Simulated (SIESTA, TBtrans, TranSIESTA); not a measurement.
# Green-function transport: 5 layers of Ir in Fe(110), on the host's in-plane sites, part 3 of 4

How much does the conductance of 5 layers of Ir in Fe(110), on the host's in-plane sites change when one lead's moments are turned? The current runs along the third cell vector; the first and last atoms are layers of the leads.

SIESTA 5.4.2, TranSIESTA 5.4.2 and TBtrans 5.4.2; PBE, numerical atomic orbitals (SZP), PseudoDojo norm-conserving files converted to PSML; Green functions with half-infinite leads (the session's first sound run).

So far. Step 2 (The electrode): SIESTA lists orbital radii in bohr. The longest on the lead's atoms, 6.58 bohr, is 3.48 Å, so two such orbitals overlap up to 6.96 Å; the nearest atoms of layers two apart are 10.11 Å apart. The projectors of the pseudopotentials let the Hamiltonian reach a little farther than the overlap. Step 3 (Self-consistent junction, 0 V, case parallel): The open region is not held to a fixed charge; it ends 1.4e-5 electron over neutrality, which is small.

### Step 4. T(E) at 0 V, case parallel

This step: PBE, numerical atomic orbitals (SZP), PseudoDojo norm-conserving files converted to PSML; open system by non-equilibrium Green functions (TBtrans 5.4.2).

With the Hamiltonian fixed, the transmission follows on an energy grid along the real axis; no further self-consistency is needed.

The input, TBT.fdf:

```
TS.Voltage 0 eV
%block TBT.k
  18 0 0 0.0
  0 20 0 0.0
  0 0 1 0.0
%endblock TBT.k
%block TBT.Contour.line
  from -1.02 eV to 1.02 eV
  delta 0.04 eV
  method mid-rule
%endblock TBT.Contour.line
TBT.T.Bulk true
TBT.DOS.Gf true
TBT.T.Eig 0
TBT.Elecs.Eta 0.0001 eV
%include DEV.fdf
```

Started as:

```bash
$ OMP_NUM_THREADS=1 mpirun -n 4 tbtrans TBT.fdf > parallel.tbt0.out
```

The log of the run:

```text
[set-up: chosen lines alone; mixer, timer, moment and ruler lines and repeats of a warning are left out throughout]
                           *  WELCOME TO TBtrans  *
reinit: Reading from file TBT.fdf
reinit: System Label: DEV
tbt: Number of transport k-points = 182
tbt: Electronic temperature (reference)             =  300.0000 K
tbt: No applied bias
tbt:           >> Electrodes <<
tbt: >> Left
tbt:   Chemical shift                               =    0.000000 eV
tbt:   Electronic temperature                       =  300.000000 K
tbt:   Electrode self-energy imaginary Eta          =  0.1000E-03 eV
tbt: >> Right
tbt:   Chemical shift                               =    0.000000 eV
tbt:   Electronic temperature                       =  300.000000 K
tbt:   Electrode self-energy imaginary Eta          =  0.1000E-03 eV
ts:              >> TBtrans contour <<
 Left principal cell is perfect!
 Right principal cell is perfect!
Region (10): [A]-device
  [ 5 -- 14 ]
  [ 1 -- 4 ]
  [ 5 -- 7 ]
  [ 15 -- 18 ]
  [ 12 -- 14 ]
Region (5): [TRI] device region
tbt: [memory] sum of electrode and sparse: 5.206 MB
tbt: Estimated file size of DEV.TBT_UP.nc: 8.402 MB
[...]
Currents (ensure entire Fermi function window):
Left -> Right, V [V] / I [A]:  0.00000     V /  0.00000     A
Left -> Right, V [V] / P [W]:  0.00000     V /  0.00000     W
[...]
tbt: Estimated file size of DEV.TBT_DN.nc: 8.402 MB
[...]
Currents (ensure entire Fermi function window):
Left -> Right, V [V] / I [A]:  0.00000     V /  0.00000     A
Left -> Right, V [V] / P [W]:  0.00000     V /  0.00000     W
```

Wall time 63 s (4 MPI ranks of Intel Xeon at 2.60GHz (Ice Lake), shared host); peak memory 0.28 GiB.

Numbers from this step:

* transmission of spin up: 0.5745
* transmission of spin down: 0.1946
* open channels, spin up: 1.332
* open channels, spin down: 0.4348
* conductance: 0.3883 G₀
* conductance per area: 5.31e14 S/m²

Each spin. Table of transmission by energy, zero at the Fermi level:

```
energy (eV)     up   down
     -1.000  0.662  0.364
     -0.920  0.808  0.404
     -0.800  0.792  0.421
     -0.760  0.812  0.420
     -0.720  0.801  0.422
     -0.600  0.786  0.393
     -0.520  0.790  0.354
     -0.440  0.751  0.251
     -0.320  0.780  0.209
     -0.240  0.725  0.189
     -0.160  0.650  0.178
     -0.040  0.595  0.192
      0.000  0.575  0.195
      0.040  0.587  0.190
      0.160  0.528  0.198
      0.240  0.500  0.203
      0.320  0.499  0.213
      0.360  0.510  0.228
      0.440  0.437  0.230
      0.520  0.411  0.206
      0.600  0.417  0.218
      0.720  0.447  0.233
      0.800  0.450  0.286
      0.920  0.468  0.277
      1.000  0.466  0.303
```

At the mean Fermi level; k in fractions of b1, b2. Transmission by k, spin up, the first 40 of 182 rows:

```
      k1         k2    weight         t
 -0.4444  -6.88e-18  0.005556   3.03e-9
 -0.3889   3.79e-17  0.005556   1.60e-4
 -0.3333   1.20e-17  0.005556   0.08066
 -0.2778   3.82e-17  0.005556    0.1657
 -0.2222  -3.44e-18  0.005556     0.882
 -0.1667   6.01e-18  0.005556    0.9265
 -0.1111  -1.72e-18  0.005556    0.9571
-0.05556  -8.60e-19  0.005556    0.9924
       0          0  0.002778    0.8931
     0.5  -1.71e-17  0.002778   1.70e-8
 -0.4444       0.05  0.005556   0.03802
 -0.3889       0.05  0.005556    0.9866
 -0.3333       0.05  0.005556    0.9966
 -0.2778       0.05  0.005556    0.9452
 -0.2222       0.05  0.005556    0.9978
 -0.1667       0.05  0.005556    0.9905
 -0.1111       0.05  0.005556    0.9936
-0.05556       0.05  0.005556     0.687
       0       0.05  0.005556    0.6518
 0.05556       0.05  0.005556    0.9975
  0.1111       0.05  0.005556    0.8316
  0.1667       0.05  0.005556    0.8189
  0.2222       0.05  0.005556    0.1087
  0.2778       0.05  0.005556    0.3771
  0.3333       0.05  0.005556    0.9863
  0.3889       0.05  0.005556    0.9976
  0.4444       0.05  0.005556   1.91e-4
     0.5       0.05  0.005556    0.7775
 -0.4444        0.1  0.005556    0.9217
 -0.3889        0.1  0.005556    0.9943
 -0.3333        0.1  0.005556     1.017
 -0.2778        0.1  0.005556    0.9747
 -0.2222        0.1  0.005556    0.9547
 -0.1667        0.1  0.005556  0.008007
 -0.1111        0.1  0.005556    0.3321
-0.05556        0.1  0.005556    0.9791
       0        0.1  0.005556    0.4272
 0.05556        0.1  0.005556    0.7384
  0.1111        0.1  0.005556     0.922
  0.1667        0.1  0.005556    0.7466
```

Mulliken DOS an atom, spin up over height of the atomic layer and energy from the Fermi level.

Ten even steps from '_' (0.1 states/eV) to '@' (12.3 states/eV), each cell a mean:
```
____________________
____________________
____________________
____________________
____________________
____________________
____________________
____________________
____________________
________..__________
____________________
____________________
____________________
__..++@@**@@++..____
____________________
____________________
____________________
____________________
________..__________
____________________
..______________....
..______________....
```
Columns: height of the atomic layer (Å) from 9.01 to 29.8 (not evenly spaced); rows upwards: energy from the Fermi level (eV) from -1 to 1.

At the mean Fermi level; k in fractions of b1, b2. Transmission by k, spin down, the first 40 of 182 rows:

```
      k1         k2    weight         t
 -0.4444  -6.88e-18  0.005556  8.61e-10
 -0.3889   3.79e-17  0.005556  2.77e-10
 -0.3333   1.20e-17  0.005556  4.09e-11
 -0.2778   3.82e-17  0.005556  9.19e-11
 -0.2222  -3.44e-18  0.005556  1.59e-10
 -0.1667   6.01e-18  0.005556   5.28e-8
 -0.1111  -1.72e-18  0.005556    0.8319
-0.05556  -8.60e-19  0.005556    0.5634
       0          0  0.002778    0.5516
     0.5  -1.71e-17  0.002778    0.0879
 -0.4444       0.05  0.005556   6.90e-6
 -0.3889       0.05  0.005556  6.70e-11
 -0.3333       0.05  0.005556  5.57e-10
 -0.2778       0.05  0.005556  5.29e-12
 -0.2222       0.05  0.005556  4.61e-10
 -0.1667       0.05  0.005556   1.32e-9
 -0.1111       0.05  0.005556   2.86e-8
-0.05556       0.05  0.005556    0.8641
       0       0.05  0.005556    0.7504
 0.05556       0.05  0.005556    0.5482
  0.1111       0.05  0.005556    0.7062
  0.1667       0.05  0.005556    0.9942
  0.2222       0.05  0.005556   5.89e-7
  0.2778       0.05  0.005556  4.54e-11
  0.3333       0.05  0.005556  2.75e-10
  0.3889       0.05  0.005556  1.33e-11
  0.4444       0.05  0.005556  6.25e-11
     0.5       0.05  0.005556   3.84e-9
 -0.4444        0.1  0.005556  5.47e-12
 -0.3889        0.1  0.005556  2.62e-11
 -0.3333        0.1  0.005556  8.80e-12
 -0.2778        0.1  0.005556   1.34e-7
 -0.2222        0.1  0.005556  5.16e-11
 -0.1667        0.1  0.005556  1.28e-10
 -0.1111        0.1  0.005556  3.09e-10
-0.05556        0.1  0.005556    0.1579
       0        0.1  0.005556    0.9014
 0.05556        0.1  0.005556    0.8214
  0.1111        0.1  0.005556     0.786
  0.1667        0.1  0.005556    0.9933
```

Mulliken DOS an atom, spin down over height of the atomic layer and energy from the Fermi level.

Ten even steps from '0' (0.12 states/eV) to '9' (3.17 states/eV), each cell a mean:
```
1200000212
1200000211
1100000101
0200000100
0000000000
0922722901
0100100100
0000000000
0000000000
0000000000
0000000000
0000000000
0000000000
0001110000
0000000000
1000000010
2100000122
2101010122
2101010122
2101110123
2111111123
3211111233
```
Columns: height of the atomic layer (Å) from 9.01 to 29.8 (not evenly spaced); rows upwards: energy from the Fermi level (eV) from -1 to 1.

Each spin. Open channels of the lead against energy, zero at the Fermi level:

```
energy (eV)     up   down
     -1.000   1.82   1.75
     -0.920   2.01   1.77
     -0.800   1.71   1.68
     -0.720   1.61   1.52
     -0.600   1.63   1.26
     -0.520   1.54   1.12
     -0.440   1.51  0.760
     -0.320   1.53  0.599
     -0.240   1.45  0.538
     -0.160   1.38  0.389
     -0.040   1.36  0.438
      0.000   1.33  0.435
      0.040   1.39  0.411
      0.160   1.14  0.372
      0.240  0.990  0.429
      0.320  0.841  0.505
      0.440  0.730  0.533
      0.520  0.714  0.627
      0.600  0.747  0.699
      0.720  0.763  0.799
      0.800  0.764  0.982
      0.920  0.791   1.20
      1.000  0.786   1.38
```

Each spin; device region. Density of states against energy, zero at the Fermi level; read off at these points; values in states/eV:

```
energy (eV)    up  down
     -1.000  11.0  7.92
     -0.920  11.1  7.39
     -0.800  9.35  7.66
     -0.720  9.18  6.40
     -0.600  7.63  5.77
     -0.520  6.41  5.49
     -0.440  7.13  2.93
     -0.320  6.64  2.85
     -0.240   113  4.42
     -0.160  5.43  2.12
     -0.040  5.11  2.07
      0.000  5.12  2.28
      0.040  6.66  2.29
      0.160  4.03  1.44
      0.240  4.26  1.90
      0.320  6.39  2.80
      0.440  3.75  2.72
      0.520  2.28  2.16
      0.600  2.40  2.72
      0.720  2.22  3.78
      0.800  1.76  4.21
      0.920  1.83  4.51
      1.000  3.90  5.49
```

The conductance is 0.388 G0. By hand: With G0 = 2e²/h = 77.48 µS, G = 0.388 × 77.48 µS = 30.1 µS, a resistance of 33.2 kΩ a cell. Per area that is a resistance of 0.00188 Ω µm².

### Step 5. The second electrode, moments turned, case antiparallel

This step: PBE, numerical atomic orbitals (SZP), PseudoDojo norm-conserving files converted to PSML; periodic bulk run (SIESTA 5.4.2).

System of this step: principal layer of the right lead, moments turned. The cell holds 4 atoms: 4 Fe. Its edges and angles: a = 2.830 Å, b = 2.451 Å, c = 8.004 Å, α = 90.0°, β = 90.0°, γ = 54.7°. The structure's axis is c.

With opposed moments the two leads differ, so the upper one needs an electrode run of its own, started with the moments turned.

The input, ELECR.fdf:

```
SystemLabel ELECR
NumberOfAtoms 4
NumberOfSpecies 2
%block ChemicalSpeciesLabel
  1 26 Fe
  2 77 Ir
%endblock ChemicalSpeciesLabel
LatticeConstant 1.0 Ang
%block LatticeVectors
  2.830000 0.000000 0.000000
  1.415000 2.001112 0.000000
  0.000000 0.000000 8.004449
%endblock LatticeVectors
AtomicCoordinatesFormat Ang
%block AtomicCoordinatesAndAtomicSpecies
  0.000000 0.000000 1.000556 1
  1.415000 0.000000 3.001668 1
  0.000000 0.000000 5.002780 1
  1.415000 0.000000 7.003893 1
%endblock AtomicCoordinatesAndAtomicSpecies
%block DM.InitSpin
  1 -2.50
  2 -2.50
  3 -2.50
  4 -2.50
%endblock DM.InitSpin
XC.Functional GGA
XC.Authors PBE
PAO.BasisSize SZP
PAO.EnergyShift 0.01 Ry
PAO.SplitNorm 0.15
Mesh.Cutoff 300 Ry
ElectronicTemperature 300 K
Spin polarized
MaxSCFIterations 200
SCF.MustConverge true
SCF.DM.Tolerance 0.0001
SCF.H.Tolerance 0.001 eV
SCF.Mixer.Method Pulay
SCF.Mixer.Weight 0.05
SCF.Mixer.History 10
WriteMullikenPop 1
%block kgrid.MonkhorstPack
  10 0 0 0.0
  0 10 0 0.0
  0 0 12 0.0
%endblock kgrid.MonkhorstPack
Diag.ParallelOverK true
TS.HS.Save true
TS.DE.Save true
```

Started as:

```bash
$ OMP_NUM_THREADS=1 mpirun -n 4 siesta ELECR.fdf > antiparallel.lead2.out
```

The log of the run:

```text
[set-up: chosen lines alone; mixer, timer, moment and ruler lines and repeats of a warning are left out throughout]
                           *  WELCOME TO SIESTA  *
reinit: Reading from file ELECR.fdf
reinit: System Label: ELECR
Semicore shell(s) with  8 electrons included in the valence for Fe
Semicore shell(s) with  8 electrons included in the valence for Ir
# WARNING: This information might be incomplete!
siesta: System type = bulk
initatomlists: Number of atoms, orbitals, and projectors:      4    52    72
redata: Spin configuration                          = collinear
redata: Mesh Cutoff                                 =   300.0000 Ry
redata: Max. number of SCF Iter                     =      200
Total number of electrons:    64.000000
siesta: k-grid: Number of k-points = 660
Attempting to read DM from file... Failed...
InitMesh: MESH = 30 x 24 x 90 = 64800
InitMesh: Mesh cutoff (required, used) =   300.000   349.401 Ry
[...]
iscf     Eharris(eV)        E_KS(eV)     FreeEng(eV)     dDmax    Ef(eV) dHmax(eV)
   scf:    1   -13612.720574   -13633.205714   -13633.213882  0.896689 -2.131123  6.800068
   scf:    2   -13634.451733   -13633.837629   -13633.846015  0.015057 -2.352499  6.112155
   scf:    3   -13637.468998   -13636.488047   -13636.497818  0.115764 -4.297232  0.352698
   scf:    4   -13636.501315   -13636.502870   -13636.512259  0.009674 -4.122074  0.332115
   scf:    5   -13636.567262   -13636.531868   -13636.539337  0.015371 -4.090973  0.187379
   scf:    6   -13636.535635   -13636.533932   -13636.541562  0.001754 -4.119284  0.111197
   scf:    7   -13636.535145   -13636.534574   -13636.542263  0.000706 -4.129778  0.078938
   scf:    8   -13636.535436   -13636.535268   -13636.543065  0.002261 -4.156281  0.033790
   scf:    9   -13636.535253   -13636.535260   -13636.543058  0.000025 -4.156642  0.035179
   scf:   10   -13636.535607   -13636.535488   -13636.543208  0.001479 -4.142317  0.015315
mix: Pulay -- inversion failed, > SVD [rank/size] 7 / 9
   scf:   11   -13636.535435   -13636.535471   -13636.543218  0.000476 -4.147850  0.007621
   scf:   12   -13636.535518   -13636.535496   -13636.543228  0.000198 -4.145639  0.002750
   scf:   13   -13636.535509   -13636.535501   -13636.543233  0.000379 -4.144982  0.002059
   scf:   14   -13636.535509   -13636.535506   -13636.543233  0.000072 -4.143984  0.001418
   scf:   15   -13636.535507   -13636.535506   -13636.543233  0.000016 -4.143947  0.001687
   scf:   16   -13636.535505   -13636.535505   -13636.543233  0.000043 -4.144197  0.000594
SCF Convergence by DM+H criterion
max |DM_out - DM_in|         :     0.0000428800
max |H_out - H_in|      (eV) :     0.0005941766
SCF cycle converged after 16 iterations
[...]
siesta: E_KS(eV) =           -13636.5355
[...]
Max    0.002484    constrained
[...]
siesta: Final energy (eV):
siesta:  Band Struct. =   -2297.648154
siesta:       Kinetic =    6312.722531
siesta:       Hartree =    3366.726939
siesta:         Edftu =       0.000000
siesta:       Eso     =       0.000000
siesta:    Ext. field =       0.000000
siesta:         Exch. =   -1835.442309
siesta:         Corr. =    -105.159477
siesta:     Bulk bias =       0.000000
siesta:   Exch.-corr. =   -1940.601786
siesta:  Ion-electron =  -13394.353691
siesta:       Ion-ion =   -7981.029498
siesta:       Ekinion =       0.000000
siesta: D3 dispersion =       0.000000
siesta:         Total =  -13636.535505
siesta:         Fermi =      -4.144197
[...]
WARNING: BASIS_ENTHALPY and BASIS_HARRIS_ENTHALPY files are deprecated. They will be removed in future releases.
[...]
Mulliken Atomic Populations:
Atom #   charge [q] valence [e]      Sz [e]  Species
     1    -0.000000   16.000000   -2.138038  Fe
     2    -0.000000   16.000000   -2.138038  Fe
     3     0.000000   16.000000   -2.138039  Fe
     4     0.000000   16.000000   -2.138039  Fe
-------------------------------------------
 Total    -0.000000               -8.552153
[...]
Job completed
Job completed
```

It took 26 s on 4 MPI ranks; peak memory 0.75 GiB.

This step gave:

| Quantity | Value |
| --- | --- |
| Fermi energy | -4.144 eV |
| orbitals | 52 |

Mulliken moment by atom:

```
atom  Mulliken moment (μB)
 Fe1                 -2.14
 Fe2                 -2.14
 Fe3                 -2.14
 Fe4                 -2.14
```

(Continued in part 4 of 4.)

[Logs are printed without paths, hosts, clocks, repeated set-up lines and the standing remarks that a program may print on its own settings, such as how far it seeks lower states.]

[Hosts, paths, dates, database ids (printed as entryN), source tags and the programs' standing remarks are cut or masked in the printed files.]

[The hand estimate by Mott's formula is printed only where it lies within 25 % of the full integral.]
